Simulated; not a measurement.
## Rock-salt TiC, an end member of the NbC–TiC series (64 atoms): support functions against a reference

Aim: test how closely localised support functions follow the reference on rock-salt TiC, an end member of the NbC–TiC series (64 atoms), and at what cost. A setting counts as converged where the r.m.s. difference of forces stays under 1 % of the r.m.s. force.

Program: an electronic-structure code. Level of theory: Kohn-Sham DFT, PBE, PAW (set soft_2), plane waves. Results are calculated unless marked as measured.

## 1. The structure

The cell holds 64 atoms: 32 Ti and 32 C. Its edges and angles: a = 8.656 Å, b = 8.656 Å, c = 8.656 Å, α = 90.0°, β = 90.0°, γ = 90.0°. It derives from TiC. Rock-salt NbC, 2 x 2 x 2 conventional cells, 32 of 32 Nb sites given to Ti at random (x = 1.000), lattice by Vegard's rule (a = 4.328 Å); not relaxed, displaced by a Gaussian of 0.02 Å.

## 2. Plane-wave single point

The first run fixes the reference, at a cutoff of 420 eV.

input.yaml

```yaml
crystal:
  lattice:
    - [8.656, 0.0, 0.0]
    - [0.0, 8.656, 0.0]
    - [0.0, 0.0, 8.656]
  atoms:
    - { symbol: Ti, position: [0.00203, 0.99923, 0.00138] }
    - { symbol: C, position: [0.25235, 0.0029, 0.99898] }
    - { symbol: Ti, position: [0.99947, 0.25155, 0.25092] }
    - { symbol: C, position: [0.25252, 0.25117, 0.25308] }
    - { symbol: Ti, position: [0.24841, 0.00368, 0.24895] }
    - { symbol: C, position: [0.00272, 0.00282, 0.2467] }
    - { symbol: Ti, position: [0.24725, 0.25418, 0.99799] }
    - { symbol: C, position: [0.0002, 0.25354, 0.9986] }
    - { symbol: Ti, position: [0.99904, 0.99993, 0.49985] }
    - { symbol: C, position: [0.25248, 0.00222, 0.49767] }
    - { symbol: Ti, position: [0.99943, 0.25388, 0.75145] }
    - { symbol: C, position: [0.25126, 0.25207, 0.75193] }
    - { symbol: Ti, position: [0.25193, 0.99703, 0.75045] }
    - { symbol: C, position: [0.99954, 0.00452, 0.74918] }
    - { symbol: Ti, position: [0.25134, 0.25078, 0.49701] }
    - { symbol: C, position: [0.99952, 0.24391, 0.49991] }
    - { symbol: Ti, position: [0.00315, 0.50025, 0.99626] }
    - { symbol: C, position: [0.25135, 0.49899, 0.99659] }
    - { symbol: Ti, position: [0.99513, 0.75296, 0.24902] }
    - { symbol: C, position: [0.24916, 0.7492, 0.25145] }
    - { symbol: Ti, position: [0.25233, 0.50185, 0.24898] }
    - { symbol: C, position: [0.00191, 0.50395, 0.25172] }
    - { symbol: Ti, position: [0.2509, 0.75175, 0.99919] }
    - { symbol: C, position: [0.00205, 0.74945, 0.99927] }
    - { symbol: Ti, position: [0.00425, 0.49868, 0.50005] }
    - { symbol: C, position: [0.24561, 0.49907, 0.49897] }
    - { symbol: Ti, position: [0.00401, 0.75323, 0.74725] }
    - { symbol: C, position: [0.24859, 0.75022, 0.74826] }
    - { symbol: Ti, position: [0.24828, 0.5005, 0.74826] }
    - { symbol: C, position: [0.00472, 0.50146, 0.74432] }
    - { symbol: Ti, position: [0.25009, 0.75054, 0.50084] }
    - { symbol: C, position: [0.99627, 0.75159, 0.50042] }
    - { symbol: Ti, position: [0.50325, 0.99714, 0.9997] }
    - { symbol: C, position: [0.75082, 0.99698, 0.99738] }
    - { symbol: Ti, position: [0.50094, 0.24529, 0.24959] }
    - { symbol: C, position: [0.74705, 0.24809, 0.25008] }
    - { symbol: Ti, position: [0.74708, 0.00109, 0.24904] }
    - { symbol: C, position: [0.49747, 0.003, 0.24777] }
    - { symbol: Ti, position: [0.75161, 0.24956, 0.99907] }
    - { symbol: C, position: [0.49921, 0.24504, 0.00163] }
    - { symbol: Ti, position: [0.49969, 0.00139, 0.49716] }
    - { symbol: C, position: [0.7489, 0.00276, 0.50029] }
    - { symbol: Ti, position: [0.49853, 0.25025, 0.74977] }
    - { symbol: C, position: [0.74442, 0.25149, 0.75068] }
    - { symbol: Ti, position: [0.75163, 0.00071, 0.74792] }
    - { symbol: C, position: [0.50093, 0.99724, 0.75157] }
    - { symbol: Ti, position: [0.74942, 0.24694, 0.50074] }
    - { symbol: C, position: [0.49981, 0.25291, 0.49829] }
    - { symbol: Ti, position: [0.50262, 0.50027, 0.00283] }
    - { symbol: C, position: [0.74794, 0.50171, 0.00038] }
    - { symbol: Ti, position: [0.50015, 0.74804, 0.25021] }
    - { symbol: C, position: [0.7504, 0.75167, 0.25302] }
    - { symbol: Ti, position: [0.75198, 0.49917, 0.25098] }
    - { symbol: C, position: [0.50401, 0.49538, 0.24798] }
    - { symbol: Ti, position: [0.75158, 0.74899, 0.00256] }
    - { symbol: C, position: [0.49741, 0.74633, 0.00225] }
    - { symbol: Ti, position: [0.4988, 0.50006, 0.49942] }
    - { symbol: C, position: [0.74933, 0.50039, 0.50429] }
    - { symbol: Ti, position: [0.49663, 0.74874, 0.75089] }
    - { symbol: C, position: [0.75353, 0.74982, 0.75159] }
    - { symbol: Ti, position: [0.751, 0.49881, 0.75095] }
    - { symbol: C, position: [0.5007, 0.50039, 0.74898] }
    - { symbol: Ti, position: [0.74997, 0.75811, 0.49974] }
    - { symbol: C, position: [0.50023, 0.74923, 0.50387] }
kpoints:
  mp_grid: { grid: [2, 2, 2] }
hamiltonian:
  xc: pbe
scf:
  occupations: { method: fermi_dirac, width: 0.05 }
output:
  forces: true
  stress: true
  populations: intrinsic
  dos:
    method: { smearing: { sigma: 0.1 } }
    de: 0.1
    projected: { site_lists: { C: [C], Ti: [Ti] } }
  eigenvalues: true
  write_density: true
  write_potential: true
  volumetric_format: npy
  elf: true
```

On the command line:

```sh
$ dft run input.yaml --threads 8 --pin off --max-ram 15872MiB --backend cpu --events-out ev --progress --plain --runs-dir out
```

Numbers of over 12 decimals in the logs are rounded to 6 here.

The program printed:

```text
Engine: dft, aarch64-unknown-linux-gnu
Pseudopotentials: kind: paw
Pseudopotential: Ti, paw, valence charge 12, recommended cutoff 420 eV (normal), Ti.paw
Pseudopotential: C, paw, valence charge 4, recommended cutoff 420 eV (normal), C.paw
[... 5 lines on functional and potentials left out ...]
Crystal: 64 atoms, lattice volume = 648.562 Å³
Basis set: ecut = 420 eV, 12797 PW (Γ), exchange–correlation on 120×120×120 points (8 copies of the dense FFT grid, shifted against one another)
Bands: 320, of which v1, the nominal top of the filled ones, is band 256 counted from 1 (255 counted from 0)
Symmetry: 1 space group operations
Space group: P1 (ITA 1), of the structure as read, at distance tolerance 8.7e-5 Å
k-points: 8
[... 5 lines on functional and potentials left out ...]
Initial density: superposition of atomic densities (neutral atoms: chi_scale 0, normalization atom), corrected by the library's trained network
Initial wavefunctions: pseudopotential atomic-orbital guess
Functional: x = pbe(κ = 0.804, μ = 0.219515), c = pbe(β = 0.066725)
SCF iter   1: F=—  HF=-88072.811513 eV  |F-HF|=—  |Δ(HF+E_count)|=         —  Δρ=3.29e-3  dr2=5.32e-2  ethr=1.77e-3  ⟨swp⟩=4.0  Hψ=9116  notcnv=0  defer=9
preconditioner: auto → Resta (q_TF=auto, 2.623 Å⁻¹)  ε∞=12.9  [insulator: Δε(μ)=0.206 eV  Ē_g=6.758 eV  σ=0.050 eV  W_gap=0.55  n_scr=202 (ndim 8)  ℏωp=23.3 eV  f_vac=0.000  D(μ)=20.93/eV (n_scr^D=170)  ε∞_Penn≈12.9]
SCF iter   2: F=—  HF=-88072.801455 eV  |F-HF|=—  |Δ(HF+E_count)|=   1.01e-2  Δρ=1.51e-3  dr2=7.82e-3  ethr=1.04e-5  ⟨swp⟩=2.0  Hψ=3525  notcnv=0  defer=185
SCF iter   3: F=—  HF=-88072.801943 eV  |F-HF|=—  |Δ(HF+E_count)|=   4.88e-4  Δρ=4.48e-4  dr2=7.78e-4  ethr=1.53e-6  ⟨swp⟩=2.0  Hψ=2543  notcnv=0  defer=185
SCF iter   4: F=—  HF=-88072.801945 eV  |F-HF|=—  |Δ(HF+E_count)|=   1.63e-6  Δρ=6.54e-5  dr2=1.91e-5  ethr=1.52e-7  ⟨swp⟩=2.0  Hψ=2895  notcnv=0  defer=185
SCF iter   5: F=—  HF=-88072.800410 eV  |F-HF|=—  |Δ(HF+E_count)|=   1.53e-3  Δρ=1.40e-5  dr2=7.68e-7  ethr=3.74e-9  ⟨swp⟩=3.5  Hψ=4153  notcnv=0  defer=185
SCF iter   6: F=-88072.800411 eV  HF=-88072.800411 eV  |F-HF|=3.70e-9  |Δ(HF+E_count)|=   2.65e-7  Δρ=2.92e-6  dr2=3.11e-8  ethr=1.95e-11  ⟨swp⟩=12.9  Hψ=14829  notcnv=0
SCF 1 converged in 6 iterations: F = -88072.800411 eV  dr2 = 3.11e-8
  greatest PAW one-centre occupation: 0.999 electrons in one spin orbital (limit 2), on the Ti atom at site 18 (counted from 0), in its partial waves of l = 0
SCF converged after 6 iterations
Free energy (F): -88072.800411 eV
Harris-Foulkes:  -88072.800411 eV  (|F-HF|=3.70e-9)
Internal energy: -88072.645391 eV  (E = F + TS)
E sigma→0 (E₀):  -88072.722901 eV
Entropy (-TS):   -0.155020 eV (-2.422 meV/atom)
Fermi energy:    14.683953 eV
--- Per-component energies (eV) ---
  E_band       = -3531.545764
  E_kinetic    = 11599.453515
  E_local      = -24788.004539  (includes V_loc(G=0)·N_el)
  E_nonlocal   = 1022.798154
  E_hartree    = 10067.686733
  E_xc         = -4719.227822
  E_vxc        = -5893.621543  (∫ρ·V_xc dr)
  E_paw        = -36647.879306  (= ΣΔE_a)
  E_vpaw       = -5607.552557  (= ΣTr[D̂ρ^β])
  E_aug_tail   = 0.004637  (compensation charges beyond the density's cutoff)
  E_ewald      = -44607.476763
  E_smearing   = -0.155020  (= −TS)
  E_closure    = 0.000000  (closes the sum)
  Σ components = -88072.800411   (vs F -88072.800411, Δ=0.00e0)
--- Forces (eV/Å), atoms counted from 1 ---
  atom   1  Ti    -0.12775616     0.29216826    -0.38532354
  atom   2  C     -0.29185596    -0.33414863     0.02387865
  atom   3  Ti     0.05440265    -0.04148840    -0.11081842
  atom   4  C     -0.42683042     0.03043091    -0.51675622
  atom   5  Ti     0.21605478    -0.44571947     0.03564038
  atom   6  C     -0.47883842    -0.09382906     0.32471944
  atom   7  Ti     0.67081423    -0.50755862     0.19644548
  atom   8  C     -0.06974263    -0.26479073     0.14265798
  atom   9  Ti     0.37178115     0.25874072    -0.02348314
  atom  10  C     -0.27400424    -0.25875206     0.24167655
  atom  11  Ti     0.16074391    -0.63007537    -0.39511485
  atom  12  C     -0.21721377    -0.24108343    -0.29711973
  atom  13  Ti    -0.14551064     0.82087712    -0.11696936
  atom  14  C      0.27808622    -0.36679233     0.05352342
[...]
atom  63  Ti    -0.08488657    -1.23709499     0.41073042
  atom  64  C     -0.17131302     0.20829503    -0.51109297
  max |Σ_I F_I| component: 1.04e-5 eV/Å
--- Stress (GPa, compression-positive) ---
        1.087122      -0.028824       0.017204
       -0.028824       1.065391      -0.004515
        0.017204      -0.004515       0.993238
  P = ⅓ Tr σ = 1.0486 GPa (10.486 kbar)
--- Band table (eV; the first three rows and the last of 8) ---
  k-point 0: bands = ["-41.8246", "-41.7967", "-41.7848", "-41.7821", [... 304 levels ...], "17.6826", "17.6852", "17.6898", "17.8693", "17.8736", "17.8805", "17.8862", "17.8871", "17.8920", "17.8956", "17.9018", "17.9065"]
[...]
--- intrinsic populations: 64 sites ---
  site symbol       q [e]
     0     Ti     11.1824
     1      C      4.8159
     2     Ti     11.1796
[...]
63      C      4.8200
  spilling = -0.000000 (of n_electrons = 512.000000)
```

It took 34 s on 8 threads of Arm Neoverse V2, shared host; peak memory 7.5 GiB; 4.3 min of CPU time.

In the SCF lines HF is the Harris–Foulkes energy and dr2 the Hartree energy of the density residual, in eV; the loop may stop once dr2 is under the threshold and the program's other checks hold. Hψ counts applications of the Hamiltonian.

The run gave:

| Property | Result |
| --- | --- |
| free energy | -88072.8004 eV |
| free energy per atom | -1376.1375 eV/atom |
| SCF cycles | 6 |
| pressure | 1.049 GPa |
| r.m.s. force component | 0.3436 eV/Å |
| longest force | 1.306 eV/Å |
| Fermi energy | 14.68 eV |
| levels partly filled by over 2 per cent | 18 |

The r.m.s. force component of 0.34 eV/Å sets the scale for the differences below.

## 3. Support functions low

The cell is solved in localised support functions. The level low gives here a grid of 48×48×48 points and a radius of 3.42 Å.

This step: Kohn-Sham DFT, PBE, PAW (set soft_2), localised support functions (low).

input.yaml, the sections that differ from step 2:

```yaml
scf:
  occupations: { method: fermi_dirac, width: 0.05 }
  eigensolver: { kind: { support_functions: { accuracy: low } } }
  max_iter: 150
output:
  forces: true
  eigenvalues: true
# crystal, kpoints, hamiltonian: as in step 2
```

The program printed:

```text
Warning: scf.eigensolver.kind.support_functions: disabling space-group detection — the functions' gradient is summed over unrotated k-points, so no spatial operation reduces the k-mesh or symmetrises the density; time reversal is kept, so that k and −k are solved as one point where they differ and the mesh holds both, and exact exchange and, on two spinor components, a DFT+U term hold to it where the run has them: [...]
settings of this run that can trade accuracy for cost: scf.eigensolver.kind.support_functions; scf.eigensolver.kind.support_functions.accuracy: low [...]
[...]
Crystal: 64 atoms, lattice volume = 648.562 Å³
Basis set: ecut = 420 eV, 12797 PW (Γ), exchange–correlation on 128×128×128 points (8 copies of the dense FFT grid, shifted against one another)
Bands: 308, of which v1, the nominal top of the filled ones, is band 256 counted from 1 (255 counted from 0)
Symmetry: 1 space group operations
k-points: 8
[...]
Eigensolver: Support functions (low, 48×48×48 points, laid for a spacing of at most 0.228497 Å, radius 3.424052 Å, 1 species' potentials softened for the grid, 2 wholly corrected for its errors in the mean over positions, 2 with the egg-box correction, energy correction by stochastic trace)
[...]
SCF iter   1: F=—  HF=-88093.147464 eV  |F-HF|=—  |Δ(HF+E_count)|=         —  Δρ=1.41e-1  dr2=1.70e2  ethr=1.00e-1
[...]
SCF iter   8: F=—  HF=-88072.942973 eV  |F-HF|=—  |Δ(HF+E_count)|=   6.14e-3  Δρ=3.58e-5  dr2=8.70e-6  ethr=5.57e-9  κ⁻¹=4.8e-7(r=6)
SCF iter   9: F=-88072.946890 eV  HF=-88072.946892 eV  |F-HF|=1.57e-6  |Δ(HF+E_count)|=   3.92e-3  Δρ=1.71e-5  dr2=1.95e-6  ethr=1.70e-9
SCF 1 converged in 9 iterations: F = -88072.969672 eV  dr2 = 1.95e-6
[...]
SCF converged after 9 iterations
Stability not checked: this state was not tested for a lower state beside it, because the mixer in use, unlike msr1, does not test its closes by its own steps (another_mixer; see scf.mixing.algorithm and scf.lower_state_search)
Free energy (F): -88072.969672 eV
[...]
Internal energy: -88072.814837 eV  (E = F + TS)
E sigma→0 (E₀):  -88072.892254 eV
Entropy (-TS):   -0.154836 eV (-2.419 meV/atom)
Fermi energy:    14.683183 eV
[...]
Σ components = -88072.969672   (vs F -88072.969672, Δ=0.00e0)
--- Forces (eV/Å), atoms counted from 1 ---
  atom   1  Ti    -0.12724782     0.29230545    -0.38505525
  atom   2  C     -0.29157867    -0.33383985     0.02414801
  atom   3  Ti     0.05482507    -0.04154057    -0.11079137
  atom   4  C     -0.42649582     0.03056832    -0.51665299
[...]
atom  64  C     -0.17105110     0.20846971    -0.51083688
  max |Σ_I F_I| component: 8.79e-3 eV/Å
--- Band table (eV; the first three rows and the last of 8) ---
[...]
```

Elapsed: 63 s, on 8 threads; peak memory 2.9 GiB; 7.9 min of CPU time.

The program notes that the band table was not solved further than the SCF left it and it switched symmetry off.

Keys that differ from the reference: support_functions.accuracy = "low" and scf.max_iter = 150.

Forces differ from the reference by 0.27 meV/Å r.m.s., 0.079 % of their size, well within a tolerance of 1 %; the energy by -2.6 meV/atom. It took 63 s and 9 cycles; the reference's time can't be set against it, since the two runs asked for unlike analyses.

## 4. Support functions medium

The level medium is asked for. Here it resolves to the same grid and radius as in the run with support functions low, so the basis is not new.

This step: Kohn-Sham DFT, PBE, PAW (set soft_2), localised support functions (medium).

input.yaml, the sections that differ from step 3:

```yaml
scf:
  occupations: { method: fermi_dirac, width: 0.05 }
  eigensolver: { kind: { support_functions: { accuracy: medium } } }
  max_iter: 150
# crystal, kpoints, hamiltonian, output: as in step 3
```

The program printed:

```text
[...]
Crystal: 64 atoms, lattice volume = 648.562 Å³
Basis set: ecut = 420 eV, 12797 PW (Γ), exchange–correlation on 128×128×128 points (8 copies of the dense FFT grid, shifted against one another)
Bands: 308, of which v1, the nominal top of the filled ones, is band 256 counted from 1 (255 counted from 0)
Symmetry: 1 space group operations
k-points: 8
[...]
Eigensolver: Support functions (medium, 48×48×48 points, laid for a spacing of at most 0.228497 Å, radius 3.424052 Å, 1 species' potentials softened for the grid, 2 wholly corrected for its errors in the mean over positions, 2 with the egg-box correction, energy correction by stochastic trace)
[...]
SCF iter   1: F=—  HF=-88093.147464 eV  |F-HF|=—  |Δ(HF+E_count)|=         —  Δρ=1.41e-1  dr2=1.70e2  ethr=1.00e-1
[...]
SCF iter   9: F=—  HF=-88072.946892 eV  |F-HF|=—  |Δ(HF+E_count)|=   3.92e-3  Δρ=1.71e-5  dr2=1.95e-6  ethr=1.70e-9  κ⁻¹=3.2e-8(r=7)
SCF iter  10: F=-88072.946891 eV  HF=-88072.946891 eV  |F-HF|=2.53e-8  |Δ(HF+E_count)|=   6.07e-7  Δρ=3.40e-6  dr2=6.76e-8  ethr=3.80e-10
SCF 1 converged in 10 iterations: F = -88072.969674 eV  dr2 = 6.76e-8
[...]
SCF converged after 10 iterations
[...]
Free energy (F): -88072.969674 eV
[...]
Internal energy: -88072.814859 eV  (E = F + TS)
E sigma→0 (E₀):  -88072.892266 eV
Entropy (-TS):   -0.154815 eV (-2.419 meV/atom)
Fermi energy:    14.683087 eV
[...]
Σ components = -88072.969674   (vs F -88072.969674, Δ=0.00e0)
--- Forces (eV/Å), atoms counted from 1 ---
  atom   1  Ti    -0.12723165     0.29232700    -0.38506270
  atom   2  C     -0.29157565    -0.33382245     0.02415401
  atom   3  Ti     0.05486821    -0.04150662    -0.11078668
  atom   4  C     -0.42649637     0.03058599    -0.51667480
[...]
atom  64  C     -0.17103391     0.20845508    -0.51083984
  max |Σ_I F_I| component: 9.16e-3 eV/Å
--- Band table (eV; the first three rows and the last of 8) ---
[...]
```

Elapsed: 67 s, on 8 threads; peak memory 2.9 GiB.

Keys that differ from the reference: support_functions.accuracy = "medium" and scf.max_iter = 150.

Forces differ from the reference by 0.27 meV/Å r.m.s., 0.077 % of their size, well within a tolerance of 1 %; the energy by -2.6 meV/atom. It took 67 s and 10 cycles; the reference's time can't be set against it, since the two runs asked for unlike analyses.

## 5. Support functions medium, radius 2.91 Å

The radius confines each support function; a larger one gives more freedom and more work per atom.

input.yaml, the sections that differ from step 4:

```yaml
scf:
  occupations: { method: fermi_dirac, width: 0.05 }
  eigensolver: { kind: { support_functions: { accuracy: medium, radius: 2.91 } } }
  max_iter: 150
# crystal, kpoints, hamiltonian, output: as in step 4
```

The program printed:

```text
Warning: scf.eigensolver.kind.support_functions: disabling space-group detection — the functions' gradient is summed over unrotated k-points, so no spatial operation reduces the k-mesh or symmetrises the density; time reversal is kept, so that k and −k are solved as one point where they differ and the mesh holds both, and exact exchange and, on two spinor components, a DFT+U term hold to it where the run has them: [...]
settings of this run that can trade accuracy for cost: scf.eigensolver.kind.support_functions [...]
Engine: dft, aarch64-unknown-linux-gnu
Pseudopotentials: kind: paw
Pseudopotential: Ti, paw, valence charge 12, recommended cutoff 420 eV (normal), Ti.paw
Pseudopotential: C, paw, valence charge 4, recommended cutoff 420 eV (normal), C.paw
[... 5 lines on functional and potentials left out ...]
Error: SCF: the radius of support functions is under 3.26 Å, the least for these sites at the functions' level (scf.eigensolver.kind.support_functions.accuracy). Use scf.eigensolver.kind: auto, or type scf.eigensolver.kind.support_functions.radius at least as long, [...]
```

Run time: 0.81 s. Hardware: 8 threads; peak memory 0.22 GiB.

The program refuses radii under 3.26 Å for these atoms at this level.

(Continued in part 2 of 2.)

[Logs are printed without paths, hosts, clocks, repeated set-up lines and the standing remarks that a program may print on its own settings, such as how far it seeks lower states.]

[Hosts, paths, dates, database ids (printed as entryN), source tags and the programs' standing remarks are cut or masked in the printed files.]
